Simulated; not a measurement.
# Converging the field response of a Li2O (111) film

Which settings does the induced dipole of a Li2O (111) film need, and which can be cut?

Calculated with an electronic-structure code; plane-wave DFT, PBE, built-in PAW, in the first sound run; inputs show where later runs differ.

Most raw output is cut from this account.

**1. Starting point**

The cell holds 9 atoms: 6 Li and 3 O. Cell: a = 3.267 Å, b = 3.267 Å, c = 24.668 Å, α = 90.0°, β = 90.0°, γ = 120.0°. It derives from Li2O (antifluorite Li2O). Vacuum lies along c.

**2. Single point, setting first choice**

The first choice: the default cutoff of 420 eV, a 12×12×1 mesh, 18 Å of vacuum, 0.1 V/Å and a tight threshold. Each later run changes one input against this one; other functionals and files bring their own cutoffs.

Contents of input.yaml:

```yaml
crystal:
  lattice:
    - [3.26683333, 0.0, 0.0]
    - [-1.63341666, 2.82916065, 0.0]
    - [0.0, 0.0, 24.6683956091]
  atoms:
    - { symbol: Li, position: [0.66666667, 0.33333333, 0.3648392925] }
    - { symbol: O, position: [0.33333333, 0.66666667, 0.391871434] }
    - { symbol: Li, position: [0.0, 0.0, 0.4189035755] }
    - { symbol: Li, position: [0.33333333, 0.66666667, 0.4729678585] }
    - { symbol: O, position: [0.0, 0.0, 0.5] }
    - { symbol: Li, position: [0.66666667, 0.33333333, 0.5270321415] }
    - { symbol: Li, position: [0.0, 0.0, 0.5810964245] }
    - { symbol: O, position: [0.66666667, 0.33333333, 0.608128566] }
    - { symbol: Li, position: [0.33333333, 0.66666667, 0.6351607075] }
kpoints:
  mp_grid: { grid: [12, 12, 1] }
hamiltonian:
  xc: pbe
scf:
  occupations: { method: fixed }
  convergence: { dr2_threshold: 1.0e-10 }
efield:
  axis: 3
  dipole_correction: true
  ramp_position: 0.97
  ramp_width: 0.06
  amplitude: 0.1
output:
  write_potential: true
  write_density: true
  volumetric_format: npy
```

The run is started by

```sh
$ dft run input.yaml --threads 2 --pin off --max-ram 3072MiB --backend cpu --events-out ev --progress --plain --runs-dir out
```

It took 7.6 s on 2 threads of Arm Neoverse V2, shared host; peak memory 0.43 GiB.

This step gave:

| Property | Result |
| --- | --- |
| gap on the k-mesh | 2.428 eV |
| dipole along the normal | 0.03409 e·Å |
| equivalent conductor thickness p/(ε₀AE) | 6.675 Å |

Running mean over 2.667 Å of the planar mean, with the applied field; the ramp of the sawtooth is left out. Electron's electrostatic potential energy less the highest filled level against z:

z (Å), electron's electrostatic potential energy less the highest filled level (eV) and a bar from the least value:
```
      3.5       3.10 ########################
      4.0       3.15 #########################
      4.5       3.20 #########################
      5.0       3.25 #########################
      5.5       3.29 #########################
      6.0       3.33 #########################
      6.5       3.34 #########################
      7.0       3.26 #########################
      7.5       2.82 #######################
      8.0       1.79 ##################
      8.5       0.35 ##########
      9.0      -0.87 ####
      9.5      -1.50 #
     10.0      -1.66 
     10.5      -1.68 
     11.0      -1.66 
     11.5      -1.64 
     12.0      -1.63 
     12.5      -1.61 
     13.0      -1.59 
     13.5      -1.58 
     14.0      -1.56 #
     14.5      -1.54 #
     15.0      -1.42 #
     15.5      -0.96 ####
     16.0       0.09 #########
     16.5       1.58 #################
     17.0       2.87 #######################
     17.5       3.56 ###########################
     18.0       3.80 ############################
     18.5       3.91 ############################
     19.0       3.97 #############################
     19.5       4.03 #############################
     20.0       4.08 #############################
     20.5       4.13 #############################
     21.0       4.18 ##############################
     21.5       4.23 ##############################
```

The dipole corresponds to a conductor 6.675 Å thick.

**3. Run, box 24.7 Å**

Changes to input.yaml since step 2:

```diff
@@ -28,2 +28,4 @@
   amplitude: 0.1
+basis:
+  ecutwfc: "250 eV"
 output:
```

The job ended after 3.8 s (2 threads; peak memory 0.31 GiB; 7.4 s of CPU time).

The dipole corresponds to a conductor 6.728 Å thick, +0.79 % from the first choice, at 0.49 times its CPU time.

**4. Run, box 24.7 Å (run 2)**

Changes to input.yaml since step 3:

```diff
@@ -29,3 +29,3 @@
 basis:
-  ecutwfc: "250 eV"
+  ecutwfc: "330 eV"
 output:
```

Wall time 6.3 s (2 threads); peak memory 0.36 GiB.

The dipole corresponds to a conductor 6.677 Å thick, +0.03 % from the first choice, at 0.82 times its CPU time.

**5. Single point, box 24.7 Å**

Changes to input.yaml since step 4:

```diff
@@ -29,3 +29,3 @@
 basis:
-  ecutwfc: "330 eV"
+  ecutwfc: "600 eV"
 output:
```

Wall time 12 s (2 threads); peak memory 0.56 GiB.

The dipole corresponds to a conductor 6.675 Å thick, -0.00 % from the first choice, at 1.6 times its CPU time.

**6. Run, box 24.7 Å (run 3)**

Changes to input.yaml since step 5:

```diff
@@ -16,3 +16,3 @@
 kpoints:
-  mp_grid: { grid: [12, 12, 1] }
+  mp_grid: { grid: [1, 1, 1] }
 hamiltonian:
@@ -28,4 +28,2 @@
   amplitude: 0.1
-basis:
-  ecutwfc: "600 eV"
 output:
```

Wall time 0.71 s (2 threads); peak memory 0.29 GiB; 1.2 s of CPU time.

The dipole corresponds to a conductor 8.401 Å thick, +25.85 % from the first choice, at 0.082 times its CPU time.

**7. Single point, box 24.7 Å (run 2)**

Changes to input.yaml since step 6:

```diff
@@ -16,3 +16,3 @@
 kpoints:
-  mp_grid: { grid: [1, 1, 1] }
+  mp_grid: { grid: [2, 2, 1] }
 hamiltonian:
```

Elapsed: 0.83 s, on 2 threads; peak memory 0.34 GiB.

The dipole corresponds to a conductor 7.082 Å thick, +6.10 % from the first choice, at 0.098 times its CPU time.

**8. Single point, box 24.7 Å (run 3)**

Changes to input.yaml since step 7:

```diff
@@ -16,3 +16,3 @@
 kpoints:
-  mp_grid: { grid: [2, 2, 1] }
+  mp_grid: { grid: [6, 6, 1] }
 hamiltonian:
```

Run time: 2.8 s. Hardware: 2 threads; peak memory 0.37 GiB; 5.3 s of CPU time.

The dipole corresponds to a conductor 6.675 Å thick, -0.01 % from the first choice, at 0.35 times its CPU time.

**9. Single point, box 24.7 Å (run 4)**

Changes to input.yaml since step 8:

```diff
@@ -16,3 +16,3 @@
 kpoints:
-  mp_grid: { grid: [6, 6, 1] }
+  mp_grid: { grid: [24, 24, 1] }
 hamiltonian:
```

Elapsed: 23 s, on 2 threads; peak memory 0.66 GiB.

The dipole corresponds to a conductor 6.675 Å thick, -0.00 % from the first choice, at 3.1 times its CPU time.

**10. Run, box 16.7 Å**

The cell differs from the one that the last finished run ended in (c 24.668 → 16.668 Å).

input.yaml, the sections that differ from step 9:

```yaml
crystal:
  lattice:
    - [3.26683333, 0.0, 0.0]
    - [-1.63341666, 2.82916065, 0.0]
    - [0.0, 0.0, 16.6683956091]
  atoms:
    - { symbol: Li, position: [0.66666667, 0.33333333, 0.2999688823] }
    - { symbol: O, position: [0.33333333, 0.66666667, 0.3399751058] }
    - { symbol: Li, position: [0.0, 0.0, 0.3799813294] }
    - { symbol: Li, position: [0.33333333, 0.66666667, 0.4599937765] }
    - { symbol: O, position: [0.0, 0.0, 0.5] }
    - { symbol: Li, position: [0.66666667, 0.33333333, 0.5400062235] }
    - { symbol: Li, position: [0.0, 0.0, 0.6200186706] }
    - { symbol: O, position: [0.66666667, 0.33333333, 0.6600248942] }
    - { symbol: Li, position: [0.33333333, 0.66666667, 0.7000311177] }
kpoints:
  mp_grid: { grid: [12, 12, 1] }
# hamiltonian, scf, efield, output: as in step 9
```

The job ended after 4.9 s (2 threads; peak memory 0.36 GiB).

The dipole corresponds to a conductor 6.658 Å thick, -0.26 % from the first choice, at 0.63 times its CPU time.

**11. Single point, box 20.7 Å**

The cell differs from the one that the last finished run ended in (c 16.668 → 20.668 Å).

input.yaml, the sections that differ from step 10:

```yaml
crystal:
  lattice:
    - [3.26683333, 0.0, 0.0]
    - [-1.63341666, 2.82916065, 0.0]
    - [0.0, 0.0, 20.6683956091]
  atoms:
    - { symbol: Li, position: [0.66666667, 0.33333333, 0.3386813438] }
    - { symbol: O, position: [0.33333333, 0.66666667, 0.3709450751] }
    - { symbol: Li, position: [0.0, 0.0, 0.4032088063] }
    - { symbol: Li, position: [0.33333333, 0.66666667, 0.4677362688] }
    - { symbol: O, position: [0.0, 0.0, 0.5] }
    - { symbol: Li, position: [0.66666667, 0.33333333, 0.5322637312] }
    - { symbol: Li, position: [0.0, 0.0, 0.5967911937] }
    - { symbol: O, position: [0.66666667, 0.33333333, 0.6290549249] }
    - { symbol: Li, position: [0.33333333, 0.66666667, 0.6613186562] }
# kpoints, hamiltonian, scf, efield, output: as in step 10
```

Run time: 6.2 s. Hardware: 2 threads; peak memory 0.4 GiB.

The dipole corresponds to a conductor 6.675 Å thick, +0.00 % from the first choice, at 0.81 times its CPU time.

**12. Single point, box 32.7 Å**

The cell differs from the one that the last finished run ended in (c 20.668 → 32.668 Å).

input.yaml, the sections that differ from step 11:

```yaml
crystal:
  lattice:
    - [3.26683333, 0.0, 0.0]
    - [-1.63341666, 2.82916065, 0.0]
    - [0.0, 0.0, 32.6683956091]
  atoms:
    - { symbol: Li, position: [0.66666667, 0.33333333, 0.3979381221] }
    - { symbol: O, position: [0.33333333, 0.66666667, 0.4183504977] }
    - { symbol: Li, position: [0.0, 0.0, 0.4387628732] }
    - { symbol: Li, position: [0.33333333, 0.66666667, 0.4795876244] }
    - { symbol: O, position: [0.0, 0.0, 0.5] }
    - { symbol: Li, position: [0.66666667, 0.33333333, 0.5204123756] }
    - { symbol: Li, position: [0.0, 0.0, 0.5612371268] }
    - { symbol: O, position: [0.66666667, 0.33333333, 0.5816495023] }
    - { symbol: Li, position: [0.33333333, 0.66666667, 0.6020618779] }
# kpoints, hamiltonian, scf, efield, output: as in step 11
```

It took 9.4 s on 2 threads; peak memory 0.49 GiB.

The dipole corresponds to a conductor 6.675 Å thick, +0.00 % from the first choice, at 1.2 times its CPU time.

**13. Single point, box 24.7 Å (run 5)**

input.yaml, the sections that differ from step 12:

```yaml
crystal:
  lattice:
    - [3.26683333, 0.0, 0.0]
    - [-1.63341666, 2.82916065, 0.0]
    - [0.0, 0.0, 24.6683956091]
  atoms:
    - { symbol: Li, position: [0.66666667, 0.33333333, 0.3648392925] }
    - { symbol: O, position: [0.33333333, 0.66666667, 0.391871434] }
    - { symbol: Li, position: [0.0, 0.0, 0.4189035755] }
    - { symbol: Li, position: [0.33333333, 0.66666667, 0.4729678585] }
    - { symbol: O, position: [0.0, 0.0, 0.5] }
    - { symbol: Li, position: [0.66666667, 0.33333333, 0.5270321415] }
    - { symbol: Li, position: [0.0, 0.0, 0.5810964245] }
    - { symbol: O, position: [0.66666667, 0.33333333, 0.608128566] }
    - { symbol: Li, position: [0.33333333, 0.66666667, 0.6351607075] }
efield:
  axis: 3
  dipole_correction: true
  ramp_position: 0.97
  ramp_width: 0.06
  amplitude: 0.005
# kpoints, hamiltonian, scf, output: as in step 12
```

The job ended after 7.5 s (2 threads; peak memory 0.43 GiB; 15 s of CPU time).

The dipole corresponds to a conductor 6.654 Å thick, -0.32 % from the first choice, at 0.98 times its CPU time.

**14. Run, box 24.7 Å (run 4)**

Changes to input.yaml since step 13:

```diff
@@ -27,3 +27,3 @@
   ramp_width: 0.06
-  amplitude: 0.005
+  amplitude: 0.03
 output:
```

Wall time 7.5 s (2 threads); peak memory 0.43 GiB.

The dipole corresponds to a conductor 6.673 Å thick, -0.03 % from the first choice, at 0.98 times its CPU time.

**15. Single point, box 24.7 Å (run 6)**

Changes to input.yaml since step 14:

```diff
@@ -27,3 +27,3 @@
   ramp_width: 0.06
-  amplitude: 0.03
+  amplitude: 0.3
 output:
```

It took 7.8 s on 2 threads; peak memory 0.43 GiB; 15 s of CPU time.

The dipole corresponds to a conductor 6.697 Å thick, +0.33 % from the first choice, at 1.0 times its CPU time.

**16. Single point, box 24.7 Å (run 7)**

Changes to input.yaml since step 15:

```diff
@@ -21,3 +21,3 @@
   occupations: { method: fixed }
-  convergence: { dr2_threshold: 1.0e-10 }
+  convergence: { dr2_threshold: 0.0001 }
 efield:
@@ -27,3 +27,3 @@
   ramp_width: 0.06
-  amplitude: 0.3
+  amplitude: 0.1
 output:
```

Elapsed: 6.8 s, on 2 threads; peak memory 0.43 GiB; 13 s of CPU time.

The dipole corresponds to a conductor 6.714 Å thick, +0.58 % from the first choice, at 0.90 times its CPU time.

**17. Run, box 24.7 Å (run 5)**

Changes to input.yaml since step 16:

```diff
@@ -21,3 +21,3 @@
   occupations: { method: fixed }
-  convergence: { dr2_threshold: 0.0001 }
+  convergence: { dr2_threshold: 1.0e-06 }
 efield:
```

The job ended after 6.7 s (2 threads; peak memory 0.43 GiB).

The dipole corresponds to a conductor 6.676 Å thick, +0.02 % from the first choice, at 0.88 times its CPU time.

**18. Single point, box 24.7 Å (run 8)**

Changes to input.yaml since step 17:

```diff
@@ -21,3 +21,3 @@
   occupations: { method: fixed }
-  convergence: { dr2_threshold: 1.0e-06 }
+  convergence: { dr2_threshold: 1.0e-08 }
 efield:
```

The job ended after 6.9 s (2 threads; peak memory 0.43 GiB; 14 s of CPU time).

The dipole corresponds to a conductor 6.678 Å thick, +0.04 % from the first choice, at 0.90 times its CPU time.

**19. Run, box 24.7 Å (run 6)**

This step: plane-wave DFT, LDA, built-in PAW.

Changes to input.yaml since step 18:

```diff
@@ -18,6 +18,6 @@
 hamiltonian:
-  xc: pbe
+  xc: lda
 scf:
   occupations: { method: fixed }
-  convergence: { dr2_threshold: 1.0e-08 }
+  convergence: { dr2_threshold: 1.0e-10 }
 efield:
```

Run time: 7.2 s. Hardware: 2 threads; peak memory 0.42 GiB; 14 s of CPU time.

The dipole corresponds to a conductor 6.625 Å thick, -0.75 % from the first choice, at 0.94 times its CPU time.

**20. Single point, box 24.7 Å (run 9)**

This step: plane-wave DFT, r2SCAN, built-in PAW.

Changes to input.yaml since step 19:

```diff
@@ -18,3 +18,3 @@
 hamiltonian:
-  xc: lda
+  xc: r2scan
 scf:
```

Wall time 18 s (2 threads); peak memory 0.76 GiB.

The dipole corresponds to a conductor 6.439 Å thick, -3.53 % from the first choice, at 2.3 times its CPU time.

**21. Single point, box 24.7 Å (run 10)**

This step: plane-wave DFT, PBE, norm-conserving.

Changes to input.yaml since step 20:

```diff
@@ -18,3 +18,4 @@
 hamiltonian:
-  xc: r2scan
+  xc: pbe
+  pseudopotentials: { kind: nc }
 scf:
```

Wall time 35 s (2 threads); peak memory 1.1 GiB.

The dipole corresponds to a conductor 6.663 Å thick, -0.18 % from the first choice, at 4.6 times its CPU time.

**22. Run, box 24.7 Å (run 7)**

This step: plane-wave DFT, PBE, JTH PAW.

Changes to input.yaml since step 21:

```diff
@@ -19,3 +19,3 @@
   xc: pbe
-  pseudopotentials: { kind: nc }
+  pseudopotentials: { kind: paw, source: jth }
 scf:
```

The job ended after 46 s (2 threads; peak memory 1.4 GiB; 92 s of CPU time).

The dipole corresponds to a conductor 6.676 Å thick, +0.02 % from the first choice, at 6.1 times its CPU time.

**23. Side by side**

Times are for 2 threads of Arm Neoverse V2, shared host. Results by setting:

```tsv
no.	setting	equivalent conductor thickness p/(ε₀AE) (Å)	time	memory (GiB)
1	first choice	6.675	7.6 s	0.43
2	cutoff 250 eV	6.728	3.8 s	0.31
3	cutoff 330 eV	6.677	6.3 s	0.36
4	cutoff 600 eV	6.675	12 s	0.56
5	mesh 1x1	8.401	0.71 s	0.29
6	mesh 2x2	7.082	0.83 s	0.34
7	mesh 6x6	6.675	2.8 s	0.37
8	mesh 24x24	6.675	23 s	0.66
9	vacuum 10 Å	6.658	4.9 s	0.36
10	vacuum 14 Å	6.675	6.2 s	0.40
11	vacuum 26 Å	6.675	9.4 s	0.49
12	field 0.005 V/Å	6.654	7.5 s	0.43
13	field 0.03 V/Å	6.673	7.5 s	0.43
14	field 0.3 V/Å	6.697	7.8 s	0.43
15	SCF threshold 1e-04 eV	6.714	6.8 s	0.43
16	SCF threshold 1e-06 eV	6.676	6.7 s	0.43
17	SCF threshold 1e-08 eV	6.678	6.9 s	0.43
18	LDA, built-in PAW (420 eV)	6.625	7.2 s	0.42
19	r2SCAN, built-in PAW (500 eV)	6.439	18 s	0.76
20	PBE, norm-conserving (1240 eV)	6.663	35 s	1.1
21	PBE, JTH PAW (1380 eV)	6.676	46 s	1.4
```

**24. What came out**

- equivalent conductor thickness, first choice: 6.675 Å
- equivalent conductor thickness, cutoff 600 eV: 6.675 Å
- equivalent conductor thickness, mesh 1x1: 8.401 Å
- equivalent conductor thickness, mesh 2x2: 7.082 Å
- equivalent conductor thickness, vacuum 26 Å: 6.675 Å
- equivalent conductor thickness, LDA, built-in PAW (420 eV): 6.625 Å
- equivalent conductor thickness, r2SCAN, built-in PAW (500 eV): 6.439 Å

What this shows: The first choice gives 6.68 Å. Numerical settings off by more than 1 % against it: mesh 1x1 (+25.9 %) and mesh 2x2 (+6.1 %). The cheapest single change that stays within 0.5 % is mesh 6x6, at 35 % of the CPU time. Functionals and files move it by -0.7 % (LDA, built-in PAW (420 eV)), -3.5 % (r2SCAN, built-in PAW (500 eV)), -0.2 % (PBE, norm-conserving (1240 eV)) and under 0.1 % (PBE, JTH PAW (1380 eV)). The film is symmetric and its atoms are held, so the dipole is the electronic response to the field alone. Times of a few seconds on a shared host rank the settings only roughly. In 1 run of the series (vacuum 10 Å) the program warns that electrons reach the sawtooth's ramp, which makes dipole and work function less sure.

[Logs are printed without paths, hosts, clocks, repeated set-up lines and the standing remarks that a program may print on its own settings, such as how far it seeks lower states.]

[Hosts, paths, dates, database ids (printed as entryN), source tags and the programs' standing remarks are cut or masked in the printed files.]

[Maps of the electrostatic potential energy from the program leave out the sawtooth potential of an applied field or a dipole correction, so their vacuum need not be flat; planar profiles and work functions include it.]
